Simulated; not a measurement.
# Structural relaxation of antifluorite-type Li2O, size series (324 atoms)

Aim: bring antifluorite-type Li2O, size series (324 atoms) to a nearby minimum of the energy and see what moves.

Method: Kohn-Sham DFT, LDA, PAW (set soft_2), plane waves.

## (1) The starting structure

The cell holds 324 atoms: 108 O and 216 Li. Its edges and angles: a = 13.830 Å, b = 13.830 Å, c = 13.830 Å, α = 90.0°, β = 90.0°, γ = 90.0°. It derives from Li2O (fluorite-type), repeated 3×3×3. Antifluorite-type Li2O (a = 4.61 Å), 3 x 3 x 3 conventional cells; every coordinate displaced by a Gaussian of 0.03 Å.

Before any run, some limits are plain. The Brillouin zone is sampled at Γ only, in a cell whose shortest periodic width is 14 Å.

## (2) Single point at the start

A single point comes first, to see the forces before anything moves.

The input, input.yaml:

```yaml
crystal:
  lattice:
    - [13.83, 0.0, 0.0]
    - [0.0, 13.83, 0.0]
    - [0.0, 0.0, 13.83]
  atoms:
    - { symbol: O, position: [0.99782, 0.00239, 0.00189] }
    - { symbol: Li, position: [0.08221, 0.08501, 0.08694] }
    - { symbol: Li, position: [0.25275, 0.25072, 0.24948] }
    - { symbol: O, position: [0.00139, 0.16356, 0.16629] }
    - { symbol: Li, position: [0.08243, 0.24765, 0.25146] }
    - { symbol: Li, position: [0.24804, 0.07901, 0.08173] }
    - { symbol: O, position: [0.16833, 0.00124, 0.16407] }
    - { symbol: Li, position: [0.24403, 0.07649, 0.25148] }
    - { symbol: Li, position: [0.08022, 0.24819, 0.0786] }
    - { symbol: O, position: [0.16911, 0.16609, 0.99962] }
    - { symbol: Li, position: [0.25134, 0.25029, 0.0818] }
    - { symbol: Li, position: [0.08345, 0.08333, 0.24519] }
    - { symbol: O, position: [0.00487, 0.001, 0.33581] }
    - { symbol: Li, position: [0.08567, 0.08447, 0.41609] }
    - { symbol: Li, position: [0.25166, 0.24837, 0.58056] }
    - { symbol: O, position: [0.99504, 0.16499, 0.49871] }
    - { symbol: Li, position: [0.08259, 0.25253, 0.58752] }
    - { symbol: Li, position: [0.25312, 0.08573, 0.41897] }
    - { symbol: O, position: [0.16583, 0.0035, 0.4992] }
    - { symbol: Li, position: [0.24551, 0.08264, 0.58197] }
    - { symbol: Li, position: [0.08605, 0.24986, 0.41711] }
    - { symbol: O, position: [0.16801, 0.16448, 0.33372] }
    - { symbol: Li, position: [0.24905, 0.2481, 0.41793] }
    - { symbol: Li, position: [0.08497, 0.08193, 0.58657] }
    - { symbol: O, position: [0.00128, 0.00094, 0.66215] }
    - { symbol: Li, position: [0.08381, 0.08244, 0.74604] }
    - { symbol: Li, position: [0.25025, 0.24881, 0.91538] }
    - { symbol: O, position: [0.99995, 0.16859, 0.83261] }
    - { symbol: Li, position: [0.08229, 0.24993, 0.91944] }
    - { symbol: Li, position: [0.24944, 0.08756, 0.74902] }
    - { symbol: O, position: [0.17023, 0.99835, 0.83097] }
    - { symbol: Li, position: [0.24607, 0.08193, 0.91596] }
    [... 286 atom lines left out ...]
    - { symbol: O, position: [0.83454, 0.66682, 0.83212] }
    - { symbol: Li, position: [0.91851, 0.75079, 0.91549] }
    - { symbol: Li, position: [0.74649, 0.9173, 0.75227] }
    - { symbol: O, position: [0.83243, 0.83439, 0.66754] }
    - { symbol: Li, position: [0.92039, 0.91659, 0.75272] }
    - { symbol: Li, position: [0.75334, 0.75, 0.91626] }
kpoints:
  mp_grid: { grid: [1, 1, 1] }
hamiltonian:
  xc: lda
scf:
  occupations: { method: gaussian, width: 0.025 }
output:
  forces: true
  stress: true
  populations: intrinsic
  dos:
    method: { smearing: { sigma: 0.15 } }
    de: 0.1
    projected: { site_lists: { Li: [Li], O: [O] } }
  eigenvalues: true
```

Run with:

```console
$ dft run input.yaml --threads 4 --pin off --max-ram 8192MiB --backend cpu --events-out ev --progress --plain --runs-dir out
```

Numbers of over 12 decimals in the logs are rounded to 6 here.

What it wrote:

```text
Engine: dft, aarch64-unknown-linux-gnu
Pseudopotentials: kind: paw
Pseudopotential: O, paw, valence charge 6, recommended cutoff 420 eV (normal), O.paw
Pseudopotential: Li, paw, valence charge 3, recommended cutoff 420 eV (normal), Li.paw
Functional definition: SPW92
  exchange = slater_x
  correlation = pw_c
Crystal: 324 atoms, lattice volume = 2645.249 Å³
Basis set: ecut = 420 eV, 51867 PW (Γ)
Bands: 972, of which v1, the nominal top of the filled ones, is band 648 counted from 1 (647 counted from 0)
Symmetry: 1 space group operations
Space group: P1 (ITA 1), of the structure as read, at distance tolerance 1.4e-4 Å
k-points: 1
Non-local potential: O, projectors of the file, l = 0: 2, l = 1: 2, l = 2: 1
Non-local potential: Li, projectors of the file, l = 0: 3, l = 1: 2, l = 2: 1
PAW form: soft (Blöchl's): semilocal exchange-correlation on the pseudo side does not see the compensation charge
PAW frozen core: O, regenerated for the run's functional, and the local potential with it (the file was generated under x = pbe(κ = 0.804, μ = 0.219515), c = pbe(β = 0.066725))
PAW one-centre angular grid: O, 110 points (default); XC on 64 Gauss nodes
PAW one-centre angular grid: Li, 110 points (default); XC on 64 Gauss nodes
Initial density: superposition of atomic densities (neutral atoms: chi_scale 0, normalization atom), corrected by the library's trained network
Initial wavefunctions: pseudopotential atomic-orbital guess
Functional: x = slater, c = lda
SCF iter   1: F=—  HF=-103883.386097 eV  |F-HF|=—  |Δ(HF+E_count)|=         —  Δρ=1.60e-2  dr2=5.96e0  ethr=1.77e-3  ⟨swp⟩=5.0  Hψ=3775  notcnv=0  defer=212
preconditioner: auto → Resta (q_TF=auto, 2.422 Å⁻¹)  ε∞=3.1  [insulator: Δε(μ)=4.486 eV  Ē_g=14.770 eV  σ=0.025 eV  W_gap=1.00  n_scr=618 (ndim 8)  ℏωp=21.2 eV  f_vac=0.000  D(μ)=0.00/eV (n_scr^D=0)  ε∞_Penn≈3.1]
SCF iter   2: F=—  HF=-103881.116277 eV  |F-HF|=—  |Δ(HF+E_count)|=    2.27e0  Δρ=5.57e-3  dr2=7.70e-1  ethr=4.60e-4  ⟨swp⟩=3.0  Hψ=1662  notcnv=0  defer=320
SCF iter   3: F=—  HF=-103880.740577 eV  |F-HF|=—  |Δ(HF+E_count)|=   3.76e-1  Δρ=1.04e-3  dr2=2.33e-2  ethr=5.94e-5  ⟨swp⟩=2.0  Hψ=1304  notcnv=0  defer=320
SCF iter   4: F=—  HF=-103880.734279 eV  |F-HF|=—  |Δ(HF+E_count)|=   6.30e-3  Δρ=1.82e-4  dr2=7.49e-4  ethr=1.80e-6  ⟨swp⟩=2.0  Hψ=795  notcnv=0  defer=320
SCF iter   5: F=—  HF=-103880.734169 eV  |F-HF|=—  |Δ(HF+E_count)|=   1.10e-4  Δρ=3.10e-5  dr2=2.89e-5  ethr=5.78e-8  ⟨swp⟩=2.0  Hψ=976  notcnv=0  defer=320
SCF iter   6: F=—  HF=-103880.737918 eV  |F-HF|=—  |Δ(HF+E_count)|=   3.75e-3  Δρ=1.72e-5  dr2=8.52e-6  ethr=2.23e-9  ⟨swp⟩=2.0  Hψ=1084  notcnv=0  defer=320
SCF iter   7: F=—  HF=-103880.737916 eV  |F-HF|=—  |Δ(HF+E_count)|=   1.76e-6  Δρ=3.16e-6  dr2=8.01e-7  ethr=6.57e-10  ⟨swp⟩=2.0  Hψ=1084  notcnv=0  defer=320
SCF iter   8: F=—  HF=-103880.737916 eV  |F-HF|=—  |Δ(HF+E_count)|=   2.39e-7  Δρ=2.21e-6  dr2=1.26e-7  ethr=7.72e-12  ⟨swp⟩=18.0  Hψ=7103  notcnv=0
SCF iter   9: F=-103880.737916 eV  HF=-103880.737916 eV  |F-HF|=6.96e-9  |Δ(HF+E_count)|=   3.26e-8  Δρ=4.99e-7  dr2=1.10e-8  ethr=7.72e-12  ⟨swp⟩=3.0  Hψ=1933  notcnv=0
SCF 1 converged in 9 iterations: F = -103880.737916 eV  dr2 = 1.10e-8
  greatest PAW one-centre occupation: 1.000 electrons in one spin orbital (limit 2), on the Li atom at site 17 (counted from 0), in its partial waves of l = 0
SCF converged after 9 iterations
Free energy (F): -103880.737916 eV
Harris-Foulkes:  -103880.737916 eV  (|F-HF|=6.96e-9)
Internal energy: -103880.737916 eV  (E = F + TS)
E sigma→0 (E₀):  -103880.737916 eV
Fermi energy:    5.004076 eV
--- Per-component energies (eV) ---
  E_band       = -18656.481640
  E_kinetic    = 23889.244263
  E_local      = -61127.679728  (includes V_loc(G=0)·N_el)
  E_nonlocal   = -1698.412175
  E_hartree    = 20040.029890
  E_xc         = -10335.895070
  E_vxc        = -13338.516284  (∫ρ·V_xc dr)
  E_paw        = -19903.168568  (= ΣΔE_a)
  E_vpaw       = -6461.449442  (= ΣTr[D̂ρ^β])
  E_aug_tail   = 0.283093  (compensation charges beyond the density's cutoff)
  E_ewald      = -54755.607141
  E_core_change = 10.467520  (= ΣΔE_core)
  E_smearing   = -0.000000  (= −TS)
  E_closure    = 0.000000  (closes the sum)
  Σ components = -103880.737916   (vs F -103880.737916, Δ=0.00e0)
--- Forces (eV/Å), atoms counted from 1 ---
  atom   1  O      0.63542259    -0.35950366    -0.32538245
  atom   2  Li     0.14662918    -0.16056902    -0.27751344
  atom   3  Li    -0.09314639    -0.19699500     0.00241859
  atom   4  O     -0.08008247     0.37177063     0.06993113
  atom   5  Li     0.19950530     0.15139613    -0.15211252
  atom   6  Li     0.32175136     0.43827371     0.20053571
  atom   7  O     -0.40611619    -0.45538297     0.10523136
  atom   8  Li     0.48972103     0.51028790    -0.03373903
  atom   9  Li     0.26313722     0.12396222     0.42482923
  atom  10  O     -0.42843665    -0.10796879    -0.06208792
  atom  11  Li    -0.11928303    -0.15642801     0.16582465
  atom  12  Li     0.02022067    -0.08686814     0.46654496
  atom  13  O     -0.55480993    -0.25476933    -0.38122942
  atom  14  Li    -0.22417195    -0.12770047     0.02627437
[...]
atom 323  Li    -0.38454600     0.00994886    -0.13875520
  atom 324  Li    -0.26349548    -0.13499221    -0.05538257
  max |Σ_I F_I| component: 1.11e-4 eV/Å
--- Stress (GPa, compression-positive) ---
       -5.890017      -0.000616       0.003460
       -0.000616      -5.899058       0.002373
        0.003460       0.002373      -5.880596
  P = ⅓ Tr σ = -5.8899 GPa (-58.899 kbar)
--- Band table (eV) ---
  k-point 0: bands = ["-39.6386", "-39.5826", "-39.4976", "-39.4478", [... 956 levels ...], "15.6218", "15.6346", "15.6395", "15.6460", "15.6516", "15.6545", "15.6631", "15.6697", "15.6725", "15.6782", "15.6816", "15.6975"]
--- intrinsic populations: 324 sites ---
  site symbol       q [e]
     0      O      7.4216
     1     Li      2.2867
     2     Li      2.2895
[...]
323     Li      2.2886
  spilling = 0.000000 (of n_electrons = 1296.000000)
```

It took 3.5 min on 4 threads of Arm Neoverse V1, shared host; peak memory 4.7 GiB.

The program notes that it cut back its work space to fit the memory limit.

Read from the output:

| Quantity | Value |
| --- | --- |
| free energy | -103880.7379 eV |
| free energy per atom | -320.6196 eV/atom |
| SCF cycles | 9 |
| pressure | -5.89 GPa |
| r.m.s. force component | 0.224 eV/Å |
| longest force | 1.049 eV/Å |
| Fermi energy | 5.004 eV |
| gap (highest filled to lowest empty level) | 4.716 eV |

The r.m.s. force component of 0.22 eV/Å and the pressure of -5.9 GPa set the starting point.

Length of the force by element:

```
element  coordination  atoms  mean length of the force (eV/Å)  spread   least   most
     Li           all    216                            0.322   0.141  0.0451  0.708
      O           all    108                            0.409   0.192   0.101   1.05
```

## (3) Relaxation

The atoms are relaxed in the fixed cell, aiming at the force tolerance of the input.

input.yaml, the sections that differ from step 2:

```yaml
output:
  forces: true
relax:
  f_tol: 0.05
  max_steps: 72
# crystal, kpoints, hamiltonian, scf: as in step 2
```

What it wrote:

```text
[...]
Crystal: 324 atoms, lattice volume = 2645.249 Å³
Basis set: ecut = 420 eV, 51867 PW (Γ)
Bands: 972, of which v1, the nominal top of the filled ones, is band 648 counted from 1 (647 counted from 0)
Symmetry: 1 space group operations
[...]
k-points: 1
[...]
SCF iter   1: F=—  HF=-103883.386098 eV  |F-HF|=—  |Δ(HF+E_count)|=         —  Δρ=1.60e-2  dr2=5.96e0  ethr=1.77e-3  ⟨swp⟩=5.0  Hψ=3775  notcnv=0  defer=212
[...]
SCF iter   6: F=-103880.737911 eV  HF=-103880.737918 eV  |F-HF|=7.22e-6  |Δ(HF+E_count)|=   2.22e-6  Δρ=1.72e-5  dr2=8.53e-6  ethr=2.23e-9  ⟨swp⟩=2.0  Hψ=2274  notcnv=0
SCF 1 converged in 6 iterations: F = -103880.737911 eV  dr2 = 8.53e-6
[...]
relax step   1: F+E_penalty+E_count = -103880.73791071 eV  Δ(F+E_penalty+E_count) = +0.000e0 eV  max|allowed force component| = 9.242e-1 eV/Å  Δτ_max = 0.0000 Å  (6 SCF iters, dr2 threshold 6.25e-5 eV, accepted)
[...]
relax step   2: F+E_penalty+E_count = -103882.43698554 eV  Δ(F+E_penalty+E_count) = -1.699e0 eV  max|allowed force component| = 4.755e-1 eV/Å  Δτ_max = 0.0584 Å  (6 SCF iters, dr2 threshold 5.34e-5 eV, accepted)
[...]
relax step   3: F+E_penalty+E_count = -103883.46469807 eV  Δ(F+E_penalty+E_count) = -1.028e0 eV  max|allowed force component| = 7.369e-3 eV/Å  Δτ_max = 0.0803 Å  (6 SCF iters, dr2 threshold 1.41e-5 eV, accepted)
[...]
relax step   4: F+E_penalty+E_count = -103883.46470014 eV  Δ(F+E_penalty+E_count) = -2.072e-6 eV  max|allowed force component| = 7.326e-3 eV/Å  Δτ_max = 0.0000 Å  (6 SCF iters, accepted)
SCF converged after 6 iterations
Free energy (F): -103883.464700 eV
[...]
Internal energy: -103883.464700 eV  (E = F + TS)
E sigma→0 (E₀):  -103883.464700 eV
Fermi energy:    5.005904 eV
[...]
--- Forces (eV/Å), atoms counted from 1 ---
  atom   1  O      0.00205935    -0.00177070    -0.00236620
  atom   2  Li    -0.00137117    -0.00069896    -0.00111569
  atom   3  Li    -0.00319803     0.00148351     0.00263661
  atom   4  O     -0.00092022     0.00018766    -0.00053895
  atom   5  Li     0.00036353     0.00135073    -0.00121746
  atom   6  Li     0.00103996     0.00225318    -0.00159676
  atom   7  O     -0.00141547    -0.00179654     0.00226707
  atom   8  Li     0.00711509     0.00661323    -0.00303240
  atom   9  Li     0.00361148     0.00183686     0.00310787
  atom  10  O     -0.00197269    -0.00038023     0.00050180
  atom  11  Li     0.00168858     0.00089916     0.00269491
  atom  12  Li     0.00209583     0.00090359     0.00250550
  atom  13  O     -0.00181985    -0.00159336    -0.00015663
  atom  14  Li    -0.00238769    -0.00003697     0.00046437
[...]
atom 323  Li    -0.00326591     0.00056294    -0.00465854
  atom 324  Li     0.00092136    -0.00097545     0.00010284
  max |Σ_I F_I| component: 5.84e-5 eV/Å
--- Relaxed structure (4 steps of the walk, 4 accepted, 0 SCFs on fresh bases) ---
  F+E_penalty+E_count = -103883.46470014 eV   max|allowed force component| = 7.326e-3 eV/Å
  atoms:
    - { symbol: O, position: [1.000041, -0.000234381, -1.2335319083772535e-5] }
    - { symbol: Li, position: [0.083415, 0.083124, 0.083302] }
    - { symbol: Li, position: [0.250173, 0.249670, 0.249808] }
    - { symbol: O, position: [2.7034231916802652e-5, 0.166434, 0.166554] }
[...]
- { symbol: Li, position: [0.749955, 0.749801, 0.916599] }
```

Wall time 5.1 min (4 threads); peak memory 4.8 GiB.

The steps of the relaxation:

```
step  energy less that of the first step (eV)  largest force component (eV/Å)
   1                                   0.0000                          0.9242
   2                                  -1.6991                          0.4755
   3                                  -2.7268                          0.0074
   4                                  -2.7268                          0.0073
```

The atoms that moved most (Å):

```
 atom      dx      dy      dz  length
Li269  -0.127   0.024   0.001   0.129
  Li8   0.080   0.089  -0.019   0.121
Li239   0.059   0.057   0.054   0.098
Li279   0.007   0.095  -0.020   0.097
Li212   0.053  -0.053   0.061   0.097
 O100   0.016   0.091  -0.020   0.095
Li254  -0.032   0.076   0.032   0.088
Li155  -0.043  -0.057   0.051   0.088
```

The relaxation changed the energy by -8.42 meV/atom, and atoms moved by 0.05 Å r.m.s., 0.13 Å at most.

## (4) Distances and neighbours after relaxation

Bonds before and after, by the cutoffs listed below:

```
pair  bonds before  bonds after  mean before (Å)  mean after (Å)  spread before (Å)  spread after (Å)
Li-O           864          864            1.997           1.996              0.041             0.001
```

Density 2.03 g/cm³, 8.164 Å³ an atom.

g(r), total and by pair (bins of 0.2 Å):

```
r (Å)  total  Li-Li  Li-O    O-O
 1.90   4.42   0.00  9.95   0.00
 2.10   0.01   0.00  0.03   0.00
 2.30   2.40   5.40  0.00   0.00
 2.50   0.00   0.00  0.00   0.00
 2.70   0.00   0.00  0.00   0.00
 2.90   0.00   0.00  0.00   0.00
 3.10   0.00   0.00  0.00   0.00
 3.30   3.63   5.45  0.00  10.90
 3.50   0.00   0.00  0.00   0.00
 3.70   0.00   0.00  0.00   0.00
 3.90   4.64   2.46  8.00   0.00
 4.10   0.00   0.00  0.00   0.00
 4.30   0.00   0.00  0.00   0.00
 4.50   0.00   0.00  0.00   0.00
 4.70   0.91   1.36  0.00   2.73
 4.90   0.00   0.00  0.00   0.00
 5.10   4.00   4.37  4.63   0.00
 5.30   0.00   0.00  0.00   0.00
 5.50   0.00   0.00  0.00   0.00
 5.70   2.46   3.69  0.00   7.40
 5.90   1.94   0.00  4.37   0.00
 6.10   0.00   0.00  0.00   0.00
 6.30   0.00   0.00  0.00   0.00
 6.50   0.92   1.38  0.00   2.75
 6.70   0.00   0.00  0.00   0.00
 6.90   3.58   3.05  5.00   0.00
 7.10   0.00   0.00  0.00   0.00
 7.30   1.48   2.21  0.00   4.42
```

Bonds by pair of elements; cutoffs follow the first minimum of g(r), held within bounds set by covalent radii, and pairs that aren't listed don't count as bonded:

```
pair A-B  cutoff (Å)  bonds  mean length (Å)  spread (Å)  shortest (Å)  B about A  A about B
    Li-O        2.38    864             2.00       0.001          1.99          4          8
```

How many atoms have how many bonded neighbours:

```
element  mean    4    8
     Li     4  216    0
      O     8    0  108
```

Bond angles, per cent of each kind in bins of 5°:

```
angle (°)  Li-O-Li  O-Li-O
    70–75     42.9     0.0
    75–80      0.0     0.0
    80–85      0.0     0.0
    85–90      0.0     0.0
    90–95      0.0     0.0
   95–100      0.0     0.0
  100–105      0.0     0.0
  105–110     42.9   100.0
  110–115      0.0     0.0
  115–120      0.0     0.0
  120–125      0.0     0.0
  125–130      0.0     0.0
  130–135      0.0     0.0
  135–140      0.0     0.0
  140–145      0.0     0.0
  145–150      0.0     0.0
  150–155      0.0     0.0
  155–160      0.0     0.0
  160–165      0.0     0.0
  165–170      0.0     0.0
  170–175      0.0     0.0
  175–180     14.3     0.0
```

Bond angles (no mean is given where the spread exceeds 20°):

```
  angle  count  mean (°)  spread (°)
Li-O-Li   3024         -           -
 O-Li-O   1296       110         0.1
```

With the cutoffs above, all Li atoms have 4 and all O atoms have 8 bonded neighbours.

(Continued in part 2 of 2.)

[Logs are printed without paths, hosts, clocks, repeated set-up lines and the standing remarks that a program may print on its own settings, such as how far it seeks lower states.]

[Hosts, paths, dates, database ids (printed as entryN), source tags and the programs' standing remarks are cut or masked in the printed files.]
